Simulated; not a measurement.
# Ta2O5 (98 atoms): melt and quench, part 2 of 4

Wanted: the structure of Ta2O5 (98 atoms) in the melt and after a fast quench.

Kohn-Sham DFT, PBE, PAW (set soft_2), plane waves.

The cell: 70 O and 28 Ta. Sampling is at Γ alone, for a cell whose shortest periodic width is 11 Å. The levels lack spin–orbit coupling.

So far. Step 3 (Melting at 3400 K): Over the second half of 990 fs the temperature averages 3332 K with swings of 208 K r.m.s. From first frame to last O has the largest mean square displacement, 7.0 Å² at the end; the farthest move is 5.70 Å. By the end of the lags followed (0.49 ps), the least mobile element has a mean square displacement of 1.2 Å², too little over such short lags to show that the memory of the start is lost. The run spans 0.99 ps, too short for its means to be equilibrium values.

### 4. Liquid at 2550 K

The hot cell is sampled with a Nosé–Hoover thermostat, which disturbs diffusion little, and with stress on.

The input, input.yaml:

```yaml
crystal:
  lattice:
    - [11.1116, 0.0, 0.0]
    - [0.0, 11.1116, 0.0]
    - [0.0, 0.0, 11.1116]
  atoms:
    - { symbol: O, position: [0.11935, 0.0027, 0.13392] }
    - { symbol: O, position: [0.38019, 0.10164, 0.29306] }
    - { symbol: O, position: [0.22174, 0.50293, 0.43045] }
    - { symbol: O, position: [0.26625, 0.79099, 0.85623] }
    [... 88 atom lines left out ...]
    - { symbol: Ta, position: [0.89291, 0.70366, 0.17909] }
    - { symbol: Ta, position: [0.85892, 0.52714, 0.40829] }
    - { symbol: Ta, position: [0.49761, 0.66215, 0.07104] }
    - { symbol: Ta, position: [0.2087, 0.6495, 0.03378] }
    - { symbol: Ta, position: [0.8912, 0.15265, 0.94788] }
    - { symbol: Ta, position: [0.37396, 0.91228, 0.91127] }
kpoints:
  mp_grid: { grid: [1, 1, 1] }
hamiltonian:
  xc: pbe
scf:
  occupations: { method: fermi_dirac, width: 0.22 }
output:
  forces: true
  stress: true
md:
  timestep: 1.5
  n_steps: 680
  ensemble: nvt_nose_hoover
  temperature: 2550
  initial_velocities: maxwell_boltzmann
  seed: 426
```

The run is started by

```
dft run input.yaml --threads 32 --pin off --max-ram 143360MiB --backend cuda --events-out ev --progress --plain --runs-dir out
```

Numbers of over 12 decimals in the logs are rounded to 6 here.

Output:

```text
[...]
Warning: output.stress: scf.convergence.dr2_threshold = 9.8e-8 eV (the default of an md: trajectory) is looser than the 9.8e-9 eV advised for a printed stress (1e-10 eV for each atom of the cell: 98). What an SCF threshold leaves in a stress goes as its square root, and in the free energy as the threshold itself, and one threshold admits the most on a small cell: [...]
[...]
Crystal: 98 atoms, lattice volume = 1371.923 Å³
Basis set: ecut = 420 eV, 26865 PW (Γ), exchange–correlation on 150×150×150 points (8 copies of the dense FFT grid, shifted against one another)
Bands: 511, of which v1, the nominal top of the filled ones, is band 392 counted from 1 (391 counted from 0)
Symmetry: 1 space group operations
k-points: 1
[...]
SCF iter   1: F=—  HF=-317857.491205 eV  |F-HF|=—  |Δ(HF+E_count)|=         —  Δρ=9.14e-3  dr2=1.63e0  ethr=1.77e-3  ⟨swp⟩=5.0  Hψ=1944  notcnv=0
[...]
SCF iter   2: F=—  HF=-317857.969296 eV  |F-HF|=—  |Δ(HF+E_count)|=   4.78e-1  Δρ=1.35e-2  dr2=4.47e0  ethr=2.08e-4  ⟨swp⟩=2.0  Hψ=983  notcnv=0  recentre
[...]
SCF iter  14: F=-317857.268994 eV  HF=-317857.268994 eV  |F-HF|=1.53e-8  |Δ(HF+E_count)|=   1.68e-8  Δρ=1.79e-6  dr2=3.95e-8  ethr=1.25e-11  ⟨swp⟩=4.0  Hψ=1318  notcnv=0
SCF 1 converged in 14 iterations: F = -317857.268994 eV  dr2 = 3.95e-8
[...]
md step     0: t =     0.00 fs  T =  2550.0 K  F+E_penalty+E_count = -317857.26899388 eV  E_kin = 31.972461 eV  conserved = -317825.29653314 eV  P_inst = 2.4516 GPa  (14 SCF iters)
[... from here on, the SCF cycles and remarks between the steps are left out ...]
md step    56: t =    84.00 fs  T =  2685.3 K  F+E_penalty+E_count = -317863.37147595 eV  E_kin = 33.668549 eV  conserved = -317825.32618897 eV  P_inst = 1.3612 GPa  (8 SCF iters)
md step   126: t =   189.00 fs  T =  2791.3 K  F+E_penalty+E_count = -317870.62802259 eV  E_kin = 34.998294 eV  conserved = -317825.37660009 eV  P_inst = 6.9373 GPa  (7 SCF iters)
md step   196: t =   294.00 fs  T =  2635.4 K  F+E_penalty+E_count = -317874.15379748 eV  E_kin = 33.042856 eV  conserved = -317825.37173195 eV  P_inst = 1.9448 GPa  (6 SCF iters)
md step   266: t =   399.00 fs  T =  2463.0 K  F+E_penalty+E_count = -317876.80544113 eV  E_kin = 30.881032 eV  conserved = -317825.37971799 eV  P_inst = 6.1846 GPa  (7 SCF iters)
md step   336: t =   504.00 fs  T =  2498.0 K  F+E_penalty+E_count = -317877.74119086 eV  E_kin = 31.320802 eV  conserved = -317825.37911426 eV  P_inst = 4.3885 GPa  (6 SCF iters)
md step   406: t =   609.00 fs  T =  2457.6 K  F+E_penalty+E_count = -317874.07798492 eV  E_kin = 30.814208 eV  conserved = -317825.34869899 eV  P_inst = -0.9080 GPa  (6 SCF iters)
md step   476: t =   714.00 fs  T =  2861.1 K  F+E_penalty+E_count = -317872.59626991 eV  E_kin = 35.873410 eV  conserved = -317825.36407731 eV  P_inst = 3.8811 GPa  (6 SCF iters)
md step   546: t =   819.00 fs  T =  2957.2 K  F+E_penalty+E_count = -317874.72197117 eV  E_kin = 37.078304 eV  conserved = -317825.38113805 eV  P_inst = 2.9651 GPa  (7 SCF iters)
md step   588: t =   882.00 fs  T =  2705.3 K  F+E_penalty+E_count = -317873.00674492 eV  E_kin = 33.920079 eV  conserved = -317825.37287988 eV  P_inst = 2.3460 GPa  (6 SCF iters)
md step   595: t =   892.50 fs  T =  2564.8 K  F+E_penalty+E_count = -317871.35710905 eV  E_kin = 32.157492 eV  conserved = -317825.35164162 eV  P_inst = 2.4557 GPa  (6 SCF iters)
md step   602: t =   903.00 fs  T =  2543.0 K  F+E_penalty+E_count = -317871.22430293 eV  E_kin = 31.884529 eV  conserved = -317825.36532749 eV  P_inst = 6.2371 GPa  (7 SCF iters)
md step   609: t =   913.50 fs  T =  2743.1 K  F+E_penalty+E_count = -317873.88017821 eV  E_kin = 34.392977 eV  conserved = -317825.39549226 eV  P_inst = 6.4340 GPa  (6 SCF iters)
md step   616: t =   924.00 fs  T =  2394.0 K  F+E_penalty+E_count = -317869.59381835 eV  E_kin = 30.016839 eV  conserved = -317825.35318023 eV  P_inst = 4.8037 GPa  (7 SCF iters)
md step   623: t =   934.50 fs  T =  2586.7 K  F+E_penalty+E_count = -317872.11119873 eV  E_kin = 32.432598 eV  conserved = -317825.37126592 eV  P_inst = 2.9199 GPa  (6 SCF iters)
md step   630: t =   945.00 fs  T =  2619.7 K  F+E_penalty+E_count = -317872.58925957 eV  E_kin = 32.846177 eV  conserved = -317825.35176532 eV  P_inst = 5.4223 GPa  (12 SCF iters)
md step   637: t =   955.50 fs  T =  2678.0 K  F+E_penalty+E_count = -317873.42933586 eV  E_kin = 33.577202 eV  conserved = -317825.36359130 eV  P_inst = 5.9362 GPa  (7 SCF iters)
md step   644: t =   966.00 fs  T =  2678.4 K  F+E_penalty+E_count = -317873.54501606 eV  E_kin = 33.582448 eV  conserved = -317825.35578672 eV  P_inst = 5.3944 GPa  (8 SCF iters)
md step   651: t =   976.50 fs  T =  2716.1 K  F+E_penalty+E_count = -317874.16633388 eV  E_kin = 34.055178 eV  conserved = -317825.36282014 eV  P_inst = 4.2477 GPa  (6 SCF iters)
md step   658: t =   987.00 fs  T =  2778.2 K  F+E_penalty+E_count = -317875.11767615 eV  E_kin = 34.833104 eV  conserved = -317825.36824027 eV  P_inst = 5.3032 GPa  (6 SCF iters)
md step   665: t =   997.50 fs  T =  2701.1 K  F+E_penalty+E_count = -317874.35114619 eV  E_kin = 33.866732 eV  conserved = -317825.36175595 eV  P_inst = 5.3885 GPa  (7 SCF iters)
md step   672: t =  1008.00 fs  T =  2603.8 K  F+E_penalty+E_count = -317873.34859111 eV  E_kin = 32.647430 eV  conserved = -317825.36486027 eV  P_inst = 2.9428 GPa  (7 SCF iters)
md step   679: t =  1018.50 fs  T =  2735.9 K  F+E_penalty+E_count = -317875.21211431 eV  E_kin = 34.303375 eV  conserved = -317825.36895577 eV  P_inst = 2.2968 GPa  (8 SCF iters)
md step   680: t =  1020.00 fs  T =  2768.9 K  F+E_penalty+E_count = -317875.65591810 eV  E_kin = 34.716981 eV  conserved = -317825.36827204 eV  P_inst = 2.3321 GPa  (12 SCF iters)
SCF converged after 12 iterations
Free energy (F): -317875.655918 eV
[...]
Internal energy: -317874.819931 eV  (E = F + TS)
E sigma→0 (E₀):  -317875.237925 eV
Entropy (-TS):   -0.835987 eV (-8.530 meV/atom)
Fermi energy:    8.429297 eV
[...]
--- Forces (eV/Å), atoms counted from 1 ---
[... 98 lines of forces left out ...]
  max |Σ_I F_I| component: 8.75e-5 eV/Å
--- Stress (GPa, compression-positive) ---
        2.311925       2.195146       0.897127
        2.195146      -0.393598       0.316620
        0.897127       0.316620      -3.114449
  P = ⅓ Tr σ = -0.3987 GPa (-3.987 kbar)
--- MD trajectory: 680 steps, t = 0.0 → 1020.0 fs ---
[...]
conserved energy: peak-to-peak 1.157e-1 eV (1.181e-3 eV/atom) over 1020.0 fs
```

It took 4.1 min on 1 × NVIDIA GB200 with 32 threads of Arm Neoverse V2, shared host; peak memory 1.3 GiB.

That memory is the host's.

The program notes that the SCF threshold is loose for the stress.

The trajectory, sampled:

```csv
time (fs),T (K),potential (meV/atom),conserved (meV/atom)
0.0,2550,0.0,0.00
73.5,3101,-105.5,-0.66
145.5,2725,-113.1,-0.80
210.0,2929,-160.9,-0.62
283.5,2423,-139.7,-0.51
346.5,2576,-195.0,-0.92
420.0,2258,-176.8,-0.65
483.0,2413,-200.1,-0.81
546.0,2469,-198.7,-0.77
609.0,2458,-171.5,-0.53
682.5,2722,-153.2,-0.76
745.5,2778,-142.5,-0.55
819.0,2957,-178.1,-0.86
882.0,2705,-160.6,-0.78
955.5,2678,-164.9,-0.68
1020.0,2769,-187.6,-0.73
```

Mean square displacement from the first frame to the last: O 3.3 Å², Ta 1.4 Å².

Table of mean square displacement by time lag:

```csv
time lag (fs),O (Å²),Ta (Å²)
2,9.4e-4,8.4e-5
22,0.152,0.0173
44,0.314,0.0559
64,0.414,0.105
86,0.478,0.156
106,0.536,0.204
128,0.595,0.247
148,0.653,0.285
171,0.713,0.320
192,0.766,0.351
213,0.817,0.380
234,0.868,0.408
255,0.920,0.437
276,0.981,0.465
297,1.04,0.494
318,1.09,0.522
340,1.15,0.553
362,1.21,0.582
382,1.27,0.611
404,1.33,0.639
424,1.38,0.668
446,1.44,0.696
466,1.49,0.725
488,1.55,0.755
510,1.62,0.786
```

From 545 steps of 1.5 fs, resolution about 41 cm-1. Table of vibrational density of states by wavenumber; read off at these points; values in 1e-3 per cm⁻¹:

```csv
wavenumber (cm⁻¹),O,Ta
0,0.317,0.779
61,0.391,1.07
102,0.598,1.34
163,0.863,0.912
204,0.925,0.558
265,1.34,0.255
306,1.4,0.189
347,1.43,0.146
367,1.41,0.12
408,1.24,0.0894
469,0.94,0.0666
510,0.936,0.0615
571,0.782,0.0467
612,0.669,0.0388
673,0.596,0.0299
714,0.485,0.0225
775,0.415,0.0164
816,0.325,0.0101
877,0.268,0.0122
918,0.247,0.0091
979,0.106,0.00384
1020,0.0572,0.00254
1081,0.0441,0.00234
1122,0.0397,0.00216
1183,0.0212,0.00127
1224,0.0183,0.00107
1285,0.0126,8.0e-4
1326,0.00924,6.3e-4
1387,0.00754,4.9e-4
1428,0.00671,4.4e-4
1489,0.0049,3.8e-4
```

Over the second half of 1020 fs the temperature averages 2637 K with swings of 163 K r.m.s. The conserved energy stays within 1.2 meV/atom, peak to peak. From first frame to last O has the largest mean square displacement, 3.3 Å² at the end; the farthest move is 3.65 Å. By the end of the lags followed (0.51 ps), the least mobile element has a mean square displacement of 0.79 Å², too little over such short lags to show that the memory of the start is lost. The vibrational density of states (O) has its highest peak at 347 cm⁻¹. The run spans 1.02 ps, too short for its means to be equilibrium values.

### 5. Local order late in the run

The g(r) is a mean over the second half; what follows it is taken at the last frame.

Density 7.49 g/cm³, 14.00 Å³ an atom.

Mean of 14 frames. Pair distribution functions g(r), in bins of 0.1 Å:

```csv
r (Å),total,O-O,O-Ta,Ta-Ta
1.55,0.01,0.00,0.02,0.00
1.65,0.10,0.00,0.26,0.00
1.75,0.85,0.00,2.08,0.00
1.85,1.79,0.00,4.39,0.00
1.95,1.99,0.02,4.85,0.00
2.05,1.57,0.04,3.79,0.00
2.15,1.13,0.23,2.47,0.00
2.25,0.87,0.54,1.45,0.00
2.35,0.83,0.96,0.82,0.00
2.45,0.97,1.38,0.66,0.00
2.55,1.04,1.64,0.51,0.00
2.65,1.09,1.81,0.41,0.00
2.75,1.15,1.97,0.35,0.00
2.85,1.15,1.92,0.39,0.10
2.95,1.02,1.68,0.29,0.51
3.05,0.95,1.51,0.29,0.70
3.15,0.86,1.28,0.31,0.96
3.25,0.82,1.07,0.42,1.28
3.35,0.86,1.01,0.48,1.84
3.45,0.86,0.89,0.59,2.07
3.55,0.88,0.86,0.66,2.16
3.65,0.94,0.89,0.73,2.25
3.75,1.05,0.88,0.96,2.56
3.85,1.00,0.82,1.06,1.82
3.95,1.08,0.92,1.25,1.28
4.05,1.02,0.85,1.22,1.06
4.15,1.02,0.77,1.38,0.81
4.25,0.98,0.78,1.29,0.69
4.35,1.03,0.76,1.42,0.76
4.45,1.07,0.85,1.43,0.62
4.55,0.97,0.73,1.31,0.70
4.65,0.99,0.83,1.26,0.63
4.75,1.04,0.92,1.25,0.72
4.85,1.03,0.98,1.17,0.66
4.95,1.00,1.05,0.99,0.71
5.05,1.06,1.18,1.00,0.69
5.15,1.04,1.14,0.95,0.89
5.25,1.04,1.17,0.89,0.98
5.35,0.99,1.10,0.85,0.94
5.45,1.02,1.14,0.86,1.04
5.55,1.05,1.15,0.92,1.08
```

Bonds by pair of elements; cutoffs follow the first minimum of g(r), held within bounds set by covalent radii, and pairs that aren't listed don't count as bonded:

```csv
pair A-B,cutoff (Å),bonds,mean length (Å),spread (Å),shortest (Å),B about A,A about B
O-Ta,3.02,180,2.17,0.344,1.6,2.57,6.43
```

How many atoms have how many bonded neighbours:

```csv
element,mean,1,2,3,4,5,6,7,8
O,2.57,2,33,28,7,0,0,0,0
Ta,6.43,0,0,0,0,4,11,10,3
```

For some of the pairs, g(r) has its first main peak near 2.8 Å (O-O) and 1.9 Å (O-Ta). Counting bonds as in the table, 47 % of O atoms have 2 and 39 % of Ta atoms have 6 bonded neighbours.

### 6. Quench from 2550 to 300 K

The set temperature is lowered linearly, to freeze the liquid.

The input, input.yaml:

```yaml
crystal:
  lattice:
    - [11.1116, 0.0, 0.0]
    - [0.0, 11.1116, 0.0]
    - [0.0, 0.0, 11.1116]
  atoms:
    - { symbol: O, position: [0.0302, 0.18869, 0.38558] }
    - { symbol: O, position: [0.36898, 0.13002, 0.27939] }
    - { symbol: O, position: [0.09958, 0.59469, 0.42548] }
    - { symbol: O, position: [0.30479, 0.77422, 0.83953] }
    [... 88 atom lines left out ...]
    - { symbol: Ta, position: [0.9747, 0.7171, 0.0466] }
    - { symbol: Ta, position: [0.85729, 0.57928, 0.30912] }
    - { symbol: Ta, position: [0.57541, 0.64583, 0.02139] }
    - { symbol: Ta, position: [0.27758, 0.63627, 0.0249] }
    - { symbol: Ta, position: [0.88281, 0.09055, 0.0039] }
    - { symbol: Ta, position: [0.36221, 0.94335, 0.90229] }
kpoints:
  mp_grid: { grid: [1, 1, 1] }
hamiltonian:
  xc: pbe
scf:
  occupations: { method: fermi_dirac, width: 0.22 }
output:
  forces: true
md:
  timestep: 1.5
  n_steps: 2180
  ensemble: nvt_langevin
  temperature: 2550
  initial_velocities: maxwell_boltzmann
  seed: 2482
  temperature_schedule: [{ n_steps: 2180, end_temperature: 300.0 }]
```

Output:

```text
[...]
Crystal: 98 atoms, lattice volume = 1371.923 Å³
Basis set: ecut = 420 eV, 26865 PW (Γ), exchange–correlation on 150×150×150 points (8 copies of the dense FFT grid, shifted against one another)
Bands: 511, of which v1, the nominal top of the filled ones, is band 392 counted from 1 (391 counted from 0)
Symmetry: 1 space group operations
k-points: 1
[...]
SCF iter   1: F=—  HF=-317875.814454 eV  |F-HF|=—  |Δ(HF+E_count)|=         —  Δρ=7.55e-3  dr2=1.12e0  ethr=1.77e-3  ⟨swp⟩=5.0  Hψ=1957  notcnv=0
[...]
SCF iter   2: F=—  HF=-317876.680398 eV  |F-HF|=—  |Δ(HF+E_count)|=   8.66e-1  Δρ=1.49e-2  dr2=6.05e0  ethr=1.42e-4  ⟨swp⟩=2.0  Hψ=1069  notcnv=0
[...]
SCF iter  13: F=-317875.657153 eV  HF=-317875.657153 eV  |F-HF|=2.67e-8  |Δ(HF+E_count)|=   9.43e-9  Δρ=2.95e-6  dr2=8.16e-8  ethr=1.25e-11  ⟨swp⟩=2.0  Hψ=1628  notcnv=0
SCF 1 converged in 13 iterations: F = -317875.657153 eV  dr2 = 8.16e-8
[...]
md step     0: t =     0.00 fs  T =  2524.0 K (target 2550.0 K)  F+E_penalty+E_count = -317875.65715259 eV  E_kin = 31.972461 eV  (13 SCF iters)
[... from here on, the SCF cycles and remarks between the steps are left out ...]
md step   132: t =   198.00 fs  T =  2281.0 K (target 2414.3 K)  F+E_penalty+E_count = -317879.60893463 eV  E_kin = 28.894913 eV  (8 SCF iters)
md step   286: t =   429.00 fs  T =  2061.5 K (target 2255.3 K)  F+E_penalty+E_count = -317875.19156034 eV  E_kin = 26.114175 eV  (9 SCF iters)
md step   440: t =   660.00 fs  T =  2192.4 K (target 2096.4 K)  F+E_penalty+E_count = -317885.48399348 eV  E_kin = 27.772092 eV  (11 SCF iters)
md step   594: t =   891.00 fs  T =  1691.7 K (target 1937.4 K)  F+E_penalty+E_count = -317881.45359883 eV  E_kin = 21.429976 eV  (9 SCF iters)
md step   748: t =  1122.00 fs  T =  1876.8 K (target 1778.5 K)  F+E_penalty+E_count = -317886.11768944 eV  E_kin = 23.774911 eV  (9 SCF iters)
md step   902: t =  1353.00 fs  T =  1808.4 K (target 1619.6 K)  F+E_penalty+E_count = -317886.52310832 eV  E_kin = 22.907879 eV  (8 SCF iters)
md step  1056: t =  1584.00 fs  T =  1532.2 K (target 1460.6 K)  F+E_penalty+E_count = -317892.40155979 eV  E_kin = 19.409584 eV  (8 SCF iters)
md step  1210: t =  1815.00 fs  T =  1269.4 K (target 1301.7 K)  F+E_penalty+E_count = -317893.64908066 eV  E_kin = 16.080276 eV  (11 SCF iters)
md step  1364: t =  2046.00 fs  T =  1281.1 K (target 1142.7 K)  F+E_penalty+E_count = -317899.87365985 eV  E_kin = 16.228517 eV  (8 SCF iters)
md step  1518: t =  2277.00 fs  T =  1123.7 K (target 983.8 K)  F+E_penalty+E_count = -317901.70784339 eV  E_kin = 14.233998 eV  (8 SCF iters)
md step  1672: t =  2508.00 fs  T =   981.0 K (target 824.8 K)  F+E_penalty+E_count = -317906.42490865 eV  E_kin = 12.426308 eV  (7 SCF iters)
md step  1782: t =  2673.00 fs  T =   825.1 K (target 711.3 K)  F+E_penalty+E_count = -317908.06292047 eV  E_kin = 10.452257 eV  (7 SCF iters)
md step  1804: t =  2706.00 fs  T =   684.6 K (target 688.6 K)  F+E_penalty+E_count = -317908.89935633 eV  E_kin = 8.672438 eV  (7 SCF iters)
md step  1826: t =  2739.00 fs  T =   679.7 K (target 665.9 K)  F+E_penalty+E_count = -317908.36072892 eV  E_kin = 8.609500 eV  (7 SCF iters)
md step  1848: t =  2772.00 fs  T =   683.3 K (target 643.2 K)  F+E_penalty+E_count = -317909.09925073 eV  E_kin = 8.656075 eV  (7 SCF iters)
md step  1870: t =  2805.00 fs  T =   654.5 K (target 620.5 K)  F+E_penalty+E_count = -317907.59843480 eV  E_kin = 8.290663 eV  (9 SCF iters)
md step  1892: t =  2838.00 fs  T =   659.4 K (target 597.8 K)  F+E_penalty+E_count = -317908.48521892 eV  E_kin = 8.352333 eV  (7 SCF iters)
md step  1914: t =  2871.00 fs  T =   746.8 K (target 575.1 K)  F+E_penalty+E_count = -317909.18859970 eV  E_kin = 9.460639 eV  (7 SCF iters)
md step  1936: t =  2904.00 fs  T =   638.5 K (target 552.4 K)  F+E_penalty+E_count = -317908.44841945 eV  E_kin = 8.088207 eV  (7 SCF iters)
md step  1958: t =  2937.00 fs  T =   649.7 K (target 529.6 K)  F+E_penalty+E_count = -317909.95103296 eV  E_kin = 8.229634 eV  (7 SCF iters)
md step  1980: t =  2970.00 fs  T =   573.5 K (target 506.9 K)  F+E_penalty+E_count = -317910.04250801 eV  E_kin = 7.264186 eV  (10 SCF iters)
md step  2002: t =  3003.00 fs  T =   523.2 K (target 484.2 K)  F+E_penalty+E_count = -317909.90450045 eV  E_kin = 6.627540 eV  (7 SCF iters)
md step  2024: t =  3036.00 fs  T =   577.8 K (target 461.5 K)  F+E_penalty+E_count = -317910.43538031 eV  E_kin = 7.318931 eV  (7 SCF iters)
md step  2046: t =  3069.00 fs  T =   621.7 K (target 438.8 K)  F+E_penalty+E_count = -317911.04704554 eV  E_kin = 7.874968 eV  (7 SCF iters)
md step  2068: t =  3102.00 fs  T =   462.2 K (target 416.1 K)  F+E_penalty+E_count = -317910.10368718 eV  E_kin = 5.854288 eV  (7 SCF iters)
md step  2090: t =  3135.00 fs  T =   484.5 K (target 393.4 K)  F+E_penalty+E_count = -317911.48642975 eV  E_kin = 6.136950 eV  (9 SCF iters)
md step  2112: t =  3168.00 fs  T =   391.9 K (target 370.7 K)  F+E_penalty+E_count = -317911.81404367 eV  E_kin = 4.964919 eV  (7 SCF iters)
md step  2134: t =  3201.00 fs  T =   393.1 K (target 348.0 K)  F+E_penalty+E_count = -317912.71818741 eV  E_kin = 4.979896 eV  (7 SCF iters)
md step  2156: t =  3234.00 fs  T =   369.4 K (target 325.3 K)  F+E_penalty+E_count = -317912.95677066 eV  E_kin = 4.679325 eV  (7 SCF iters)
md step  2178: t =  3267.00 fs  T =   318.6 K (target 302.6 K)  F+E_penalty+E_count = -317912.76900356 eV  E_kin = 4.035696 eV  (6 SCF iters)
md step  2179: t =  3268.50 fs  T =   317.1 K (target 301.5 K)  F+E_penalty+E_count = -317912.73291329 eV  E_kin = 4.016249 eV  (7 SCF iters)
md step  2180: t =  3270.00 fs  T =   318.4 K (target 300.5 K)  F+E_penalty+E_count = -317912.73756654 eV  E_kin = 4.033276 eV  (9 SCF iters)
SCF converged after 9 iterations
Free energy (F): -317912.737567 eV
[...]
Internal energy: -317912.692370 eV  (E = F + TS)
E sigma→0 (E₀):  -317912.714968 eV
Entropy (-TS):   -0.045197 eV (-0.461 meV/atom)
Fermi energy:    8.319272 eV
[...]
--- Forces (eV/Å), atoms counted from 1 ---
[... 98 lines of forces left out ...]
  max |Σ_I F_I| component: 1.46e-4 eV/Å
--- MD trajectory: 2180 steps, t = 0.0 → 3270.0 fs ---
[...]
```

The job ended after 11 min (1 × NVIDIA GB200 with 32 threads; peak memory 1.3 GiB).

That memory is the host's.

Rows from the run:

```csv
time (fs),T (K),potential (meV/atom)
0.0,2524,0.0
231.0,2436,-40.4
462.0,2428,-31.4
660.0,2192,-100.3
891.0,1692,-59.1
1089.0,2000,-107.3
1320.0,1850,-121.4
1518.0,1807,-181.9
1782.0,1485,-218.1
1980.0,1189,-227.7
2211.0,1118,-260.2
2409.0,935,-279.3
2640.0,763,-313.2
2838.0,659,-335.0
3069.0,622,-361.1
3270.0,318,-378.4
```

Mean square displacement at the end: O 2.8 Å², Ta 1.5 Å².

Potential energy along the quench, in blocks of steps:

```csv
from (ps),to (ps),mean T (K),"potential energy (meV/atom, from the first step)"
0.00,0.23,2439,-9.1
0.26,0.47,2319,-38.0
0.49,0.73,2137,-75.4
0.76,0.96,1957,-86.5
0.99,1.22,1929,-109.0
1.25,1.45,1749,-125.6
1.49,1.72,1591,-178.8
1.75,1.95,1437,-208.1
1.98,2.21,1222,-251.6
2.24,2.41,1085,-280.1
2.44,2.64,913,-309.2
2.67,2.84,687,-332.9
2.87,3.07,619,-349.0
3.10,3.27,391,-371.7
```

The set temperature runs from 2550 K to 300 K at 688 K/ps. The potential energy falls by 363 meV/atom from the first block (2439 K) to the last (391 K); harmonic vibrations alone would give 265 meV/atom, and the rest comes from structural change and anharmonicity.

[end of part 2 of 4]

[Logs are printed without paths, hosts, clocks, repeated set-up lines and the standing remarks that a program may print on its own settings, such as how far it seeks lower states.]

[Hosts, paths, dates, database ids (printed as entryN), source tags and the programs' standing remarks are cut or masked in the printed files.]
